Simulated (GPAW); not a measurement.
**Ti K ELNES/XANES of rock-salt (TiN)₁₋ₓ(TiC)ₓ at x = 0.875 from DFT**

Aim: the Ti K edge in rock-salt (TiN)₁₋ₓ(TiC)ₓ at x = 0.875, one member of a composition series.

Calculated with GPAW 26.7.0; X-ray absorption from dipole matrix elements to empty bands, plane-wave PAW PBE.

**1. The structure**

The cell holds 16 atoms: 8 Ti, 7 C and 1 N. Cell: a = 6.105 Å, b = 6.105 Å, c = 6.105 Å, α = 60.0°, β = 60.0°, γ = 60.0°. 16-atom rock-salt cell, 7 of 8 N sites taken by C at random, lattice constants typed for the ends and interpolated (Vegard).

**2. Relaxation**

The cell was built by hand, so its atoms are relaxed first: near-edge features follow bond lengths closely.

File relax.py:

```python
import numpy as np
from ase import Atoms
from ase.parallel import parprint, paropen
from gpaw import GPAW, PW, FermiDirac, Mixer, MixerDif, setup_paths
from ase.optimize import BFGS

atoms = Atoms('TiCTiCTiCTiCTiCTiCTiNTiC',
    cell=[[0, 4.317, 4.317],
     [4.317, 0, 4.317],
     [4.317, 4.317, 0]],
    scaled_positions=[[0.000877, 0.002342, 0.999251],
     [0.748914, 0.248234, 0.24819],
     [0.000964, 0.002224, 0.497624],
     [0.750808, 0.251152, 0.750966],
     [0.001221, 0.501205, 0.998112],
     [0.747625, 0.750005, 0.247126],
     [0.998374, 0.500931, 0.502288],
     [0.748255, 0.749108, 0.751292],
     [0.501965, 0.998888, 0.001774],
     [0.248743, 0.251246, 0.250681],
     [0.499731, 0.99575, 0.500763],
     [0.249691, 0.249228, 0.749527],
     [0.503357, 0.500656, 0.998829],
     [0.248064, 0.749725, 0.251791],
     [0.500273, 0.495329, 0.50109],
     [0.247383, 0.748239, 0.748463]],
    pbc=True)
atoms.calc = GPAW(legacy_gpaw=True, mode=PW(500, force_complex_dtype=True), xc='PBE', setups={},
    kpts={'size': (5, 5, 5), 'gamma': True}, occupations=FermiDirac(0.08),
    charge=0, mixer=Mixer(0.1, 5, 50), maxiter=150,
    convergence={'density': 0.0001, 'eigenstates': 1e-6}, txt='relax.txt')
steps = []
opt = BFGS(atoms, logfile='-')
opt.attach(lambda: steps.append([atoms.get_potential_energy(), float(np.linalg.norm(atoms.get_forces(), axis=1).max())]))
done = opt.run(fmax=0.05, steps=30)
out = dict(done=bool(done), steps=steps, frac=atoms.get_scaled_positions().tolist())
import json
with paropen('out.json', 'w') as f:
    json.dump(out, f)
```

The run is started by

```sh
OMP_NUM_THREADS=1 mpirun -n 4 gpaw python relax.py
```

Numbers of over 12 decimals in the logs are rounded to 6 here.

Log:

```text
Input parameters:
  convergence: {density: 0.0001,
                eigenstates: 1e-06}
  kpts: {gamma: True,
         size: (5, 5, 5)}
  maxiter: 150
  mixer: {backend: pulay,
          beta: 0.1,
          method: separate,
          nmaxold: 5,
          weight: 50}
  mode: {ecut: 500.0,
         force_complex_dtype: True,
         name: pw}
  occupations: {fixmagmom: False,
                name: fermi-dirac,
[...]
Fermi level: 10.57080

No gap
No difference between direct/indirect transitions

Forces in eV/Ang:
[...]
14 Ti    0.02085    0.00600    0.02534
 15 C     0.01080   -0.01396   -0.01684
Step     Time          Energy          fmax
BFGS:    0 03:09:02     -140.704718        0.476255
BFGS:    1 03:10:27     -140.720716        0.303193
BFGS:    2 03:11:59     -140.741976        0.130756
BFGS:    3 03:12:56     -140.743120        0.079152
BFGS:    4 03:13:53     -140.743872        0.033358
[key lines of the parts left out:]
Converged after 6 iterations.
Dipole moment: (0.226304, 0.225550, 0.320106) |e|*Ang
Free energy:   -140.743872
```

Elapsed: 10 min, on 4 MPI ranks of Arm Neoverse V1, shared host; peak memory 0.48 GiB; 41 min of CPU time.

In 4 steps the energy fell by 39 meV (energies extrapolated to zero smearing) and the largest force to 0.033 eV/Å. Atom 16 (C; the text counts from 1, the script from 0) is among those that moved most, by 0.03 Å.

**3. The field without a hole**

A plain self-consistent run shows whether there is a gap, which decides the set-up of the core-hole run.

File scf.py:

```python
import numpy as np
from ase import Atoms
from ase.parallel import parprint, paropen
from gpaw import GPAW, PW, FermiDirac, Mixer, MixerDif, setup_paths
from gpaw.test import gen
setup_paths.insert(0, '.')
gen('Ti', name='nch1s', xcname='PBE', corehole=(1, 0, 0), write_xml=True)
from gpaw.mpi import world
world.barrier()

atoms = Atoms('TiCTiCTiCTiCTiCTiCTiNTiC',
    cell=[[0, 4.317, 4.317],
     [4.317, 0, 4.317],
     [4.317, 4.317, 0]],
    scaled_positions=[[0.9996349, 0.9997534, 0.9997083],
     [0.7499044, 0.2494242, 0.2499073],
     [0.9994475, 0.999736, 0.4999634],
     [0.7498483, 0.2497573, 0.7498526],
     [0.9996856, 0.4998468, 0.9998011],
     [0.7499562, 0.7494228, 0.2499934],
     [0.999589, 0.4997268, 0.4997702],
     [0.749718, 0.7499521, 0.7498482],
     [0.4999093, 0.9998239, 0.9996424],
     [0.2497533, 0.2498289, 0.2498925],
     [0.499559, 0.9995267, 0.4998659],
     [0.2500053, 0.2493803, 0.749891],
     [0.4995727, 0.4994776, 0.0000068],
     [0.2497837, 0.7498295, 0.2499163],
     [0.4997339, 0.4992546, 0.499962],
     [0.2500019, 0.7495126, 0.7497351]],
    pbc=True)
atoms.calc = calc = GPAW(legacy_gpaw=True, mode=PW(500, force_complex_dtype=True), xc='PBE', setups={0: 'nch1s'},
    kpts={'size': (5, 5, 5), 'gamma': True}, occupations=FermiDirac(0.05),
    charge=0, mixer=Mixer(0.1, 5, 50), maxiter=150,
    convergence={'density': 0.0001, 'eigenstates': 1e-6}, txt='scf.txt')
energy = atoms.get_potential_energy() + calc.get_reference_energy()
ef = calc.get_fermi_level()
out = dict(energy=energy, fermi=ef, forces=atoms.get_forces().tolist())
parprint(f'all-electron energy {energy:.4f} eV, Fermi level {ef:.4f} eV')
ev = np.array([[calc.get_eigenvalues(k, s) for k in range(len(calc.get_ibz_k_points()))] for s in range(calc.get_number_of_spins())])
out['homo'], out['lumo'], out['counts'] = ev[ev < ef].max(), ev[ev > ef].min(), sorted(set((ev < ef).sum((0, 2)).tolist()))
out['filled'] = (ev[:, 0] < ef).sum(1).tolist()
import json
with paropen('out.json', 'w') as f:
    json.dump(out, f)
```

The run is started by

```sh
OMP_NUM_THREADS=1 mpirun -n 4 gpaw python scf.py
```

Log:

```text
Input parameters:
  convergence: {density: 0.0001,
                eigenstates: 1e-06}
  kpts: {gamma: True,
         size: (5, 5, 5)}
  maxiter: 150
  mixer: {backend: pulay,
          beta: 0.1,
          method: separate,
          nmaxold: 5,
          weight: 50}
  mode: {ecut: 500.0,
         force_complex_dtype: True,
         name: pw}
  occupations: {fixmagmom: False,
                name: fermi-dirac,
                width: 0.05}
  setups: {0: nch1s}
  xc: PBE

Initialize ...

[... PAW data sets ...]

Reference energy: -194467.233033  # eV

Spin-paired calculation

[... convergence settings ...]
Symmetries present (total): 1
  [... symmetry matrices ...]

125 k-points: 5 x 5 x 5 Monkhorst-Pack grid
63 k-points in the irreducible part of the Brillouin zone
       k-points in crystal coordinates                weights
   0:     0.00000000    0.00000000    0.00000000          1/125
   1:     0.00000000    0.00000000    0.20000000          2/125
   2:     0.00000000    0.00000000    0.40000000          2/125
   3:     0.00000000    0.20000000   -0.40000000          2/125
   4:     0.00000000    0.20000000   -0.20000000          2/125
   5:     0.00000000    0.20000000    0.00000000          2/125
   6:     0.00000000    0.20000000    0.20000000          2/125
   7:     0.00000000    0.20000000    0.40000000          2/125
   8:     0.00000000    0.40000000   -0.40000000          2/125
   9:     0.00000000    0.40000000   -0.20000000          2/125
          ...
  62:     0.40000000    0.40000000    0.40000000          2/125

Wave functions: Plane wave expansion
  Cutoff energy: 500.000 eV
  Number of coefficients (min, max): 4015, 4098
  Pulay-stress correction: 0.000000 eV/Ang^3 (de/decut=0.000000)
  Using FFTW library
  Wavefunction extrapolation:
    Improved wavefunction reuse through dual PAW basis

Occupation numbers: Fermi-Dirac:
  width: 0.0500  # eV

Eigensolver
   Davidson(niter=2)

Densities:
  Coarse grid: 32*32*32 grid
  Fine grid: 64*64*64 grid
  Total Charge: 0.000000

Density mixing:
  Method: separate
  Backend: pulay
  Linear mixing parameter: 0.1
  old densities: 5
  Width of damping distribution: 1.1
  Damping of long wavelength oscillations: 50

[... Hamiltonian set-up ...]
Number of atoms: 16
Number of atomic orbitals: 136
Number of bands in calculation: 82
Number of valence electrons: 129
Bands to converge: occupied

... initialized

Initializing position-dependent things.

Density initialized from atomic densities
Creating initial wave functions:
  82 bands from LCAO basis set

                           Ti
                    Ti
                      Ti

               Ti   C     Ti
              C    Ti
               C
        C     Ti   C

       Ti   N
              C
       C

Atomic positions and initial magnetic moments

Positions:
   0 Ti     8.631676    8.631165    8.631359    ( 0.0000,  0.0000,  0.0000)
   1 C      2.155614    4.316187    4.314102    ( 0.0000,  0.0000,  0.0000)
   2 Ti     6.474202    6.472957    8.630475    ( 0.0000,  0.0000,  0.0000)
   3 C      4.315316    6.474209    4.315297    ( 0.0000,  0.0000,  0.0000)
   4 Ti     6.473980    8.631784    6.473481    ( 0.0000,  0.0000,  0.0000)
   5 C      4.314480    4.316782    6.472819    ( 0.0000,  0.0000,  0.0000)
   6 Ti     4.314829    6.472734    6.472546    ( 0.0000,  0.0000,  0.0000)
[...]
13 N      4.315903    2.157205    4.315330    ( 0.0000,  0.0000,  0.0000)
  14 Ti     4.313618    4.315687    4.312633    ( 0.0000,  0.0000,  0.0000)
  15 C      6.472252    4.315865    4.314904    ( 0.0000,  0.0000,  0.0000)

Unit cell:
           periodic     x           y           z      points  spacing
  1. axis:    yes    0.000000    4.317000    4.317000    32     0.1558
  2. axis:    yes    4.317000    0.000000    4.317000    32     0.1558
  3. axis:    yes    4.317000    4.317000    0.000000    32     0.1558

  Lengths:   6.105160   6.105160   6.105160
  Angles:   60.000000  60.000000  60.000000

Effective grid spacing dv^(1/3) = 0.1700

iter:   1  -159.611562
iter:   2  -146.907331   -0.29  -0.90
iter:   3  -139.706276   +0.56  -1.03
iter:   4  -140.512539   -0.26  -1.61
iter:   5  -140.744895   -0.82  -1.59
iter:   6  -142.147580   -0.66  -1.59
iter:   7  -143.733998   -0.62  -1.58
iter:   8  -144.154325   -1.01  -1.45
[...]
iter:  14  -140.851364   -1.12  -2.64
iter:  15  -140.721754   -2.60  -2.16
iter:  16  -140.714496   -3.09  -2.72
iter:  17  -140.712932c  -2.64  -2.87
iter:  18  -140.715515c  -3.30  -2.99
iter:  19  -140.713354c  -4.36  -3.06
iter:  20  -140.712379c  -3.39  -3.19
iter:  21  -140.712376c  -4.76  -3.67
iter:  22  -140.712377c  -4.86  -4.02c
iter:  23  -140.712384c  -5.89  -4.22c
iter:  24  -140.712382c  -6.68c -4.52c

Converged after 24 iterations.

Dipole moment: (0.226559, 0.225621, 0.320388) |e|*Ang

Energy contributions relative to reference atoms: (reference = -194467.233033)

Kinetic:       +131.688071
Potential:     -140.593573
External:        +0.000000
XC:            -132.113980
Entropy (-ST):   -0.024270
Local:           +0.319236
SIC:             +0.000000
--------------------------
Free energy:   -140.724517
Extrapolated:  -140.712382

Showing only first 2 kpts
 Kpt  Band  Eigenvalues  Occupancy
  0    62     10.33911    1.97577
  0    63     10.33914    1.97575
  0    64     11.00820    0.00025
  0    65     11.00822    0.00025

  1    62     10.29789    1.98930
  1    63     10.29827    1.98922
  1    64     10.33306    1.97850
  1    65     10.58727    0.72614

Fermi level: 10.55916

No gap
No difference between direct/indirect transitions

Forces in eV/Ang:
  0 Ti    0.00617    0.00456    0.01006
  1 C     0.00677   -0.01903    0.00277
  2 Ti    0.00046    0.01369    0.01898
  3 C    -0.00382   -0.00720   -0.01438
  4 Ti   -0.01242    0.00909   -0.00837
  5 C     0.00077   -0.02431   -0.00203
  6 Ti    0.00794    0.01980   -0.01196
[...]
13 N    -0.01547   -0.00636   -0.01514
 14 Ti    0.01668    0.01344    0.02802
 15 C     0.01306   -0.01056   -0.01445
Scalar-relativistic atomic PBE calculation for Ti (Titanium, Z=22)
Core hole in 1s state (1s occupation: 2.0)
600 radial gridpoints.
|------------------------------------------------|
|------------------------------------------------|
[... the atom generator's iteration count ...]

Energy contributions:
-------------------------
Kinetic:     +860.511654
XC:           -41.917692
Potential:  -1672.060769
-------------------------
Total:       -853.466807

state      eigenvalue         ekin         rmax
-----------------------------------------------
1s^2.0 :  -178.884102   236.117456        0.046
2s^2.0 :   -19.728922    40.906723        0.269
2p^6.0 :   -16.326572    39.665249        0.220
3s^2.0 :    -2.301366     8.380954        0.869
3p^6.0 :    -1.428160     7.112963        0.902
3d^2.0 :    -0.156485     3.683416        0.981
4s^2.0 :    -0.164137     0.832643        2.921
4p^0.0 :    -0.053893     0.437167        3.813
-----------------------------------------------
(units: Bohr and Hartree)

Generating PAW setup
Kinetic energy of the core from tauc = 796.397006
Cutoffs:
rc(s)=2.400
rc(p)=2.000
rc(d)=2.000
rc(vbar)=1.800
rc(comp)=2.300
rc(nct)=2.400

Kinetic energy of the core states: 792.039849
Charge: 0.0
Core electrons: 10.0
Valence electrons: 12.0
Pseudo-core charge: 0.000001
Shape function alpha=1.890
Pseudo-electron charge 6.356241
state    eigenvalue         norm
--------------------------------
3s(2) :    -2.301366     0.296262
4s(2) :    -0.164137     0.992018
3p(6) :    -1.428160     0.433832
4p(0) :    -0.053893     0.982293
3d(2) :    -0.156485     0.588344
*d    :     0.843515
--------------------------------

Diagonalizing with gridspacing h=0.050

state   all-electron     PAW
-------------------------------
3s:      -2.301366    -2.301666
3p:      -1.428160    -1.428851
3d:      -0.156485    -0.156983
*f:                    0.063889
-------------------------------
all-electron energy -194607.9454 eV, Fermi level 10.5592 eV
```

Wall time 4.3 min (4 MPI ranks); peak memory 0.47 GiB; 17 min of CPU time.

The mesh shows no gap, so the system is treated as a metal and the core electron is put at the Fermi level (neutral cell).

**4. Reference energy of the cell**

The photon energy needs a difference of total energies, so the cell and mesh of the coming hole run are first run without a hole.

scf.py: that of step 3 with these lines changed.

```diff
@@ -32,3 +32,3 @@
 atoms.calc = calc = GPAW(legacy_gpaw=True, mode=PW(500, force_complex_dtype=True), xc='PBE', setups={0: 'nch1s'},
-    kpts={'size': (5, 5, 5), 'gamma': True}, occupations=FermiDirac(0.05),
+    kpts={'size': (5, 5, 5), 'gamma': True}, occupations=FermiDirac(0.1),
     charge=0, mixer=Mixer(0.1, 5, 50), maxiter=150,
```

Log:

```text
Input parameters:
  convergence: {density: 0.0001,
                eigenstates: 1e-06}
  kpts: {gamma: True,
         size: (5, 5, 5)}
  maxiter: 150
  mixer: {backend: pulay,
          beta: 0.1,
          method: separate,
          nmaxold: 5,
          weight: 50}
  mode: {ecut: 500.0,
         force_complex_dtype: True,
         name: pw}
  occupations: {fixmagmom: False,
                name: fermi-dirac,
[...]
4s(2) :    -0.164137     0.992018
3p(6) :    -1.428160     0.433832
4p(0) :    -0.053893     0.982293
3d(2) :    -0.156485     0.588344
*d    :     0.843515
--------------------------------

Diagonalizing with gridspacing h=0.050

state   all-electron     PAW
-------------------------------
3s:      -2.301366    -2.301666
3p:      -1.428160    -1.428851
3d:      -0.156485    -0.156983
*f:                    0.063889
-------------------------------
all-electron energy -194607.9454 eV, Fermi level 10.5760 eV
[key lines of the parts left out:]
Converged after 25 iterations.
Dipole moment: (0.226537, 0.225891, 0.320373) |e|*Ang
Free energy:   -140.760841
Fermi level: 10.57602
```

Wall time 4.4 min (4 MPI ranks); peak memory 0.47 GiB; 17 min of CPU time.

Reference energy: -194607.945 eV with the cores included.

[end of part 1 of 3]

[Banner, clock and machine lines of the logs are left out without a mark of their own.]

[Logs are printed without paths, hosts, clocks, repeated set-up lines and the standing remarks that a program may print on its own settings, such as how far it seeks lower states.]

[Hosts, paths, dates, database ids (printed as entryN), source tags and the programs' standing remarks are cut or masked in the printed files.]

[Lists of maxima count a maximum above −3 eV only where it reaches 4 % of the highest in the window and stands out from its surroundings by 2 % of it (1.5 % where it reaches 55 %); shoulders and weaker maxima are passed over, and of the rest the first, up to two pre-edge ones and the few strongest are named.]
